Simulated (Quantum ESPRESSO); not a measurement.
# GaSb: band edges, effective masses and transport

Wanted: the gap, valleys, effective masses and constant-relaxation-time transport of GaSb.

Main program and level: Quantum ESPRESSO 7.5; DFT PBEsol, scalar-relativistic, plane waves, GBRV ultrasoft pseudopotentials.

## 1. The starting structure

It takes space group F-43m (No. 216, cubic). The conventional cell has a = 6.096 Å, b = 6.096 Å, c = 6.096 Å, α = 90.00°, β = 90.00°, γ = 90.00°. Nearest to Ga lie 4 Sb at 2.64 Å. Nearest to Sb lie 4 Ga at 2.64 Å. Farther neighbours are not listed.

## 2. A first look on a coarse mesh

A coarse mesh with broad smearing shows cheaply whether there is a gap and how far the cell is from rest. The later settings follow from it.

Contents of probe.in:

```
&CONTROL
  calculation = 'scf'
  prefix      = 'x'
  outdir      = './tmp'
  pseudo_dir  = './pseudo'
  tprnfor     = .true.
  tstress     = .true.
  verbosity   = 'high'
/
&SYSTEM
  ibrav       = 0
  nat         = 2
  ntyp        = 2
  ecutwfc     = 45.0
  ecutrho     = 270.0
  occupations = 'smearing'
  smearing    = 'gaussian'
  degauss     = 0.01
/
&ELECTRONS
  conv_thr         = 1.0d-07
  mixing_beta      = 0.7
  electron_maxstep = 100
/
ATOMIC_SPECIES
 Ga     69.7230  Ga.upf
 Sb    121.7600  Sb.upf
CELL_PARAMETERS angstrom
     0.000000000    3.048000000    3.048000000
     3.048000000    0.000000000    3.048000000
     3.048000000    3.048000000    0.000000000
ATOMIC_POSITIONS crystal
 Ga     0.000000000   0.000000000   0.000000000
 Sb     0.250000000   0.250000000   0.250000000
K_POINTS automatic
 6 6 6 0 0 0
```

Command:

```
OMP_NUM_THREADS=1 mpirun -n 8 pw.x -nk 8 -in probe.in > probe.out
```

The log of the run:

```text
Program PWSCF v.7.5

     This program is part of the open-source Quantum ESPRESSO suite
     for quantum simulation of materials; please cite
         "P. Giannozzi et al., J. Phys.:Condens. Matter 21 395502 (2009);
         "P. Giannozzi et al., J. Phys.:Condens. Matter 29 465901 (2017);
         "P. Giannozzi et al., J. Chem. Phys. 152 154105 (2020);
     in publications or presentations arising from this work. More details at

     Message from routine setup:
     using ibrav=0 with symmetry is DISCOURAGED, use correct ibrav instead

     G-vector sticks info
     --------------------
     sticks:   dense  smooth     PW     G-vecs:    dense   smooth      PW
     Sum        1237     823    253                28643    15593    2637

     Using Slab Decomposition

     bravais-lattice index     =            0
     lattice parameter (alat)  =       8.1457  a.u.
     unit-cell volume          =     382.1831 (a.u.)^3
     number of atoms/cell      =            2
     number of atomic types    =            2
     number of electrons       =        34.00
     number of Kohn-Sham states=           21
     kinetic-energy cutoff     =      45.0000  Ry
     charge density cutoff     =     270.0000  Ry
     scf convergence threshold =      1.0E-07
     mixing beta               =       0.7000
     number of iterations used =            8  plain     mixing
     Exchange-correlation= SLA  PW   PSX  PSC
                           (   1   4  10   8   0   0   0)

     celldm(1)=   8.145708  celldm(2)=   0.000000  celldm(3)=   0.000000
     celldm(4)=   0.000000  celldm(5)=   0.000000  celldm(6)=   0.000000

     crystal axes: (cart. coord. in units of alat)
               a(1) = (   0.000000   0.707107   0.707107 )
               a(2) = (   0.707107   0.000000   0.707107 )
               a(3) = (   0.707107   0.707107   0.000000 )

     reciprocal axes: (cart. coord. in units 2 pi/alat)
               b(1) = ( -0.707107  0.707107  0.707107 )
               b(2) = (  0.707107 -0.707107  0.707107 )
               b(3) = (  0.707107  0.707107 -0.707107 )

     PseudoPot. # 1 for Ga read from file:
     ./pseudo/Ga.upf
     Pseudo is Ultrasoft + core correction, Zval = 19.0
     Using radial grid of  871 points,  6 beta functions with:
                l(1) =   0
                l(2) =   0
                l(3) =   1
                l(4) =   1
                l(5) =   2
                l(6) =   2
     Q(r) pseudized with  8 coefficients,  rinner =    1.250   1.250   1.250
                                                       1.250   1.250

     PseudoPot. # 2 for Sb read from file:
     ./pseudo/Sb.upf
     Pseudo is Ultrasoft + core correction, Zval = 15.0
     Using radial grid of  891 points,  6 beta functions with:
                l(1) =   0
                l(2) =   0
                l(3) =   1
                l(4) =   1
                l(5) =   2
                l(6) =   2
     Q(r) pseudized with  8 coefficients,  rinner =    1.350   1.350   1.350
                                                       1.350   1.350

     atomic species   valence    mass     pseudopotential
     Ga               19.00    69.72300     Ga( 1.00)
     Sb               15.00   121.76000     Sb( 1.00)

     24 Sym. Ops. (no inversion) found

                                    s                        frac. trans.

      isym =  1     identity

 cryst.   s( 1) = (     1          0          0      )
                  (     0          1          0      )
                  (     0          0          1      )

 cart.    s( 1) = (  1.0000000 -0.0000000  0.0000000 )
                  ( -0.0000000  1.0000000  0.0000000 )
                  ( -0.0000000  0.0000000  1.0000000 )

      isym =  2     180 deg rotation - cart. axis [0,0,1]

 cryst.   s( 2) = (     0          1         -1      )
                  (     1          0         -1      )
                  (     0          0         -1      )

 cart.    s( 2) = ( -1.0000000  0.0000000  0.0000000 )
                  (  0.0000000 -1.0000000  0.0000000 )
                  (  0.0000000 -0.0000000  1.0000000 )

      isym =  3     180 deg rotation - cart. axis [0,1,0]

 cryst.   s( 3) = (     0         -1          1      )
                  (     0         -1          0      )
                  (     1         -1          0      )

 cart.    s( 3) = ( -1.0000000 -0.0000000 -0.0000000 )
                  (  0.0000000  1.0000000 -0.0000000 )
                  (  0.0000000  0.0000000 -1.0000000 )

      isym =  4     180 deg rotation - cart. axis [1,0,0]

 cryst.   s( 4) = (    -1          0          0      )
                  (    -1          0          1      )
                  (    -1          1          0      )

 cart.    s( 4) = (  1.0000000  0.0000000 -0.0000000 )
                  ( -0.0000000 -1.0000000 -0.0000000 )
                  ( -0.0000000 -0.0000000 -1.0000000 )

      isym =  5     120 deg rotation - cart. axis [-1,-1,-1]

 cryst.   s( 5) = (     0          0          1      )
[...]
cart.    s( 5) = (  0.0000000  1.0000000 -0.0000000 )
[...]
isym =  6     120 deg rotation - cart. axis [-1,1,1]

 cryst.   s( 6) = (     1         -1          0      )
[...]
cart.    s( 6) = ( -0.0000000 -1.0000000 -0.0000000 )
[...]
isym =  7     120 deg rotation - cart. axis [1,1,-1]

 cryst.   s( 7) = (    -1          1          0      )
[...]
cart.    s( 7) = ( -0.0000000  1.0000000  0.0000000 )
[...]
isym =  8     120 deg rotation - cart. axis [1,-1,1]

 cryst.   s( 8) = (     0          0         -1      )
[...]
cart.    s( 8) = (  0.0000000 -1.0000000  0.0000000 )
[...]
isym =  9     120 deg rotation - cart. axis [1,1,1]

 cryst.   s( 9) = (     0          1          0      )
[...]
cart.    s( 9) = ( -0.0000000  0.0000000  1.0000000 )
[...]
isym = 10     120 deg rotation - cart. axis [-1,1,-1]

 cryst.   s(10) = (    -1          0          1      )
[...]
cart.    s(10) = (  0.0000000 -0.0000000  1.0000000 )
[...]
isym = 11     120 deg rotation - cart. axis [1,-1,-1]

 cryst.   s(11) = (     1          0         -1      )
[...]
cart.    s(11) = (  0.0000000  0.0000000 -1.0000000 )
[...]
isym = 12     120 deg rotation - cart. axis [-1,-1,1]

 cryst.   s(12) = (     0         -1          0      )
[...]
-6.7435  -6.7010  -6.7010  -6.6609  -6.6609  -1.6578   1.8274   7.0965
     7.0965   8.6396  12.0025  12.0025  14.6235

     occupation numbers
     1.0000   1.0000   1.0000   1.0000   1.0000   1.0000   1.0000   1.0000
     1.0000   1.0000   1.0000   1.0000   1.0000   1.0000   1.0000   1.0000
     1.0000   0.0012   0.0000   0.0000   0.0000

          k = 0.2357 0.0000-0.0000 (  1960 PWs)   bands (ev):

[...]
7.2222   9.8972  10.9430  12.5751  12.5751

     occupation numbers
[...]
1.0000   0.0000   0.0000   0.0000   0.0000

          k = 0.3536 0.1179-0.1179 (  1955 PWs)   bands (ev):

[...]
6.6866  10.0454  11.3213  12.9657  13.3270

     occupation numbers
[...]
1.0000   0.0000   0.0000   0.0000   0.0000

          k =-0.2357-0.4714 0.4714 (  1942 PWs)   bands (ev):

[...]
6.6196   9.9238  11.9185  13.0560  14.2165

     occupation numbers
[...]
1.0000   0.0000   0.0000   0.0000   0.0000

          k =-0.1179-0.3536 0.3536 (  1952 PWs)   bands (ev):

[...]
7.0397  10.0264  12.1611  12.5953  14.4720

     occupation numbers
[...]
1.0000   0.0000   0.0000   0.0000   0.0000

          k = 0.0000-0.2357 0.2357 (  1957 PWs)   bands (ev):

[...]
occupation numbers
[...]
k = 0.4714 0.0000-0.0000 (  1956 PWs)   bands (ev):

[...]
occupation numbers
[...]
k =-0.1179-0.5893 0.5893 (  1941 PWs)   bands (ev):

[...]
occupation numbers
[...]
k =-0.0000-0.4714 0.4714 (  1935 PWs)   bands (ev):

[...]
occupation numbers
[...]
k =-0.7071 0.0000 0.0000 (  1964 PWs)   bands (ev):

[...]
5.6497   9.1081   9.4168  17.0536  17.0536

     occupation numbers
[...]
1.0000   0.0000   0.0000   0.0000   0.0000

          k =-0.2357-0.4714 0.7071 (  1961 PWs)   bands (ev):

[...]
6.2292  10.8716  11.4486  12.4532  14.8981

     occupation numbers
[...]
1.0000   0.0000   0.0000   0.0000   0.0000

          k =-0.1179-0.3536 0.5893 (  1944 PWs)   bands (ev):

   -86.1413 -86.1413 -86.1412 -20.4625 -20.4608 -20.4578 -20.4430 -20.4411
    -6.7524  -6.6952  -6.6912  -6.6658  -6.6615  -1.0698   1.7756   4.7400
     5.8553  11.0952  11.8436  13.6821  14.1786

     occupation numbers
     1.0000   1.0000   1.0000   1.0000   1.0000   1.0000   1.0000   1.0000
     1.0000   1.0000   1.0000   1.0000   1.0000   1.0000   1.0000   1.0000
     1.0000   0.0000   0.0000   0.0000   0.0000

          k =-0.7071 0.2357 0.0000 (  1940 PWs)   bands (ev):

   -86.1414 -86.1412 -86.1412 -20.4643 -20.4592 -20.4570 -20.4438 -20.4404
    -6.7573  -6.6911  -6.6877  -6.6693  -6.6602  -0.7844   1.5025   5.0185
     5.1938  10.8042  11.0370  14.3577  14.3981

     occupation numbers
     1.0000   1.0000   1.0000   1.0000   1.0000   1.0000   1.0000   1.0000
     1.0000   1.0000   1.0000   1.0000   1.0000   1.0000   1.0000   1.0000
     1.0000   0.0000   0.0000   0.0000   0.0000

     the Fermi energy is     8.3476 ev

!    total energy              =    -599.60968986 Ry
     estimated scf accuracy    <       0.00000004 Ry
     smearing contrib. (-TS)   =      -0.00008152 Ry
     internal energy E=F+TS    =    -599.60960834 Ry

     The total energy is F=E-TS. E is the sum of the following terms:
     one-electron contribution =    -496.49184859 Ry
     hartree contribution      =     261.37008392 Ry
     xc contribution           =     -91.58026357 Ry
     ewald contribution        =    -272.90758010 Ry

     convergence has been achieved in  12 iterations

     Forces acting on atoms (cartesian axes, Ry/au):

     atom    1 type  1   force =    -0.00000000    0.00000000   -0.00000000
     atom    2 type  2   force =     0.00000000   -0.00000000    0.00000000
     The non-local contrib.  to forces
     atom    1 type  1   force =    -0.00000000   -0.00000000    0.00000000
     atom    2 type  2   force =    -0.00000000   -0.00000000    0.00000000
     The ionic contribution  to forces
     atom    1 type  1   force =     0.00000000    0.00000000    0.00000000
     atom    2 type  2   force =    -0.00000000    0.00000000   -0.00000000
     The local contribution  to forces
     atom    1 type  1   force =     0.00000000   -0.00000000    0.00000000
     atom    2 type  2   force =     0.00000000    0.00000000    0.00000000
     The core correction contribution to forces
     atom    1 type  1   force =     0.00000000   -0.00000000    0.00000000
     atom    2 type  2   force =     0.00000000   -0.00000000    0.00000000
     The Hubbard contrib.    to forces
     atom    1 type  1   force =     0.00000000    0.00000000    0.00000000
     atom    2 type  2   force =     0.00000000    0.00000000    0.00000000
     The SCF correction term to forces
     atom    1 type  1   force =    -0.00000000    0.00000000   -0.00000000
     atom    2 type  2   force =    -0.00000000   -0.00000000   -0.00000000

     Total force =     0.000000     Total SCF correction =     0.000000

     Computing stress (Cartesian axis) and pressure

          total   stress  (Ry/bohr**3)                   (kbar)     P=        3.61
   0.00002456   0.00000000   0.00000000            3.61        0.00        0.00
   0.00000000   0.00002456  -0.00000000            0.00        3.61       -0.00
   0.00000000  -0.00000000   0.00002456            0.00       -0.00        3.61

     kinetic stress (kbar)  15015.11     -0.00      0.00
                               -0.00  15015.11     -0.00
                                0.00     -0.00  15015.11

     local   stress (kbar)  -8674.02      0.00      0.00
                                0.00  -8674.02      0.00
                                0.00      0.00  -8674.02

     nonloc. stress (kbar)   3516.15      0.00      0.00
                                0.00   3516.15     -0.00
                                0.00     -0.00   3516.15

     hartree stress (kbar)  33534.42      0.00      0.00
                                0.00  33534.42      0.00
                                0.00      0.00  33534.42

     exc-cor stress (kbar)   3405.59     -0.00     -0.00
                               -0.00   3405.59     -0.00
                               -0.00     -0.00   3405.59

     corecor stress (kbar) -11778.93     -0.00      0.00
                               -0.00 -11778.93     -0.00
                                0.00     -0.00 -11778.93

     ewald   stress (kbar) -35014.71      0.00      0.00
                                0.00 -35014.71      0.00
                                0.00      0.00 -35014.71

     hubbard stress (kbar)      0.00      0.00      0.00
                                0.00      0.00      0.00
                                0.00      0.00      0.00

     DFT-D   stress (kbar)      0.00      0.00      0.00
[...]
XDM     stress (kbar)      0.00      0.00      0.00
[...]
dft-nl  stress (kbar)      0.00      0.00      0.00
                                0.00      0.00      0.00
                                0.00      0.00      0.00

     TS-vdW  stress (kbar)      0.00      0.00      0.00
                                0.00      0.00      0.00
                                0.00      0.00      0.00

     MDB     stress (kbar)      0.00      0.00      0.00
                                0.00      0.00      0.00
                                0.00      0.00      0.00

     3D-RISM stress (kbar)      0.00      0.00      0.00
                                0.00      0.00      0.00
                                0.00      0.00      0.00

     Writing all to output data dir ./tmp/x.save/ :
     XML data file, charge density, pseudopotentials, collected wavefunctions

   JOB DONE.
```

Wall time 4.2 s (8 MPI ranks of Arm Neoverse V1, shared host); peak memory 0.08 GiB.

Numbers from this step:

```yaml
free_energy: -8158.1054 eV
energy_per_atom: -4079.0524 eV
volume_per_atom: 28.32 Å³
pressure: 0.361 GPa
gap_on_the_ground_state_mesh: 0 eV
```

The cell starts near rest (0.4 GPa), and the mesh shows no gap.

[end of part 1 of 6]

[Launcher and loader lines and one remark on files are left out of these logs.]

[Logs are printed without paths, hosts, clocks, repeated set-up lines and the standing remarks that a program may print on its own settings, such as how far it seeks lower states.]

[Hosts, paths, dates, database ids (printed as entryN), source tags and the programs' standing remarks are cut or masked in the printed files.]
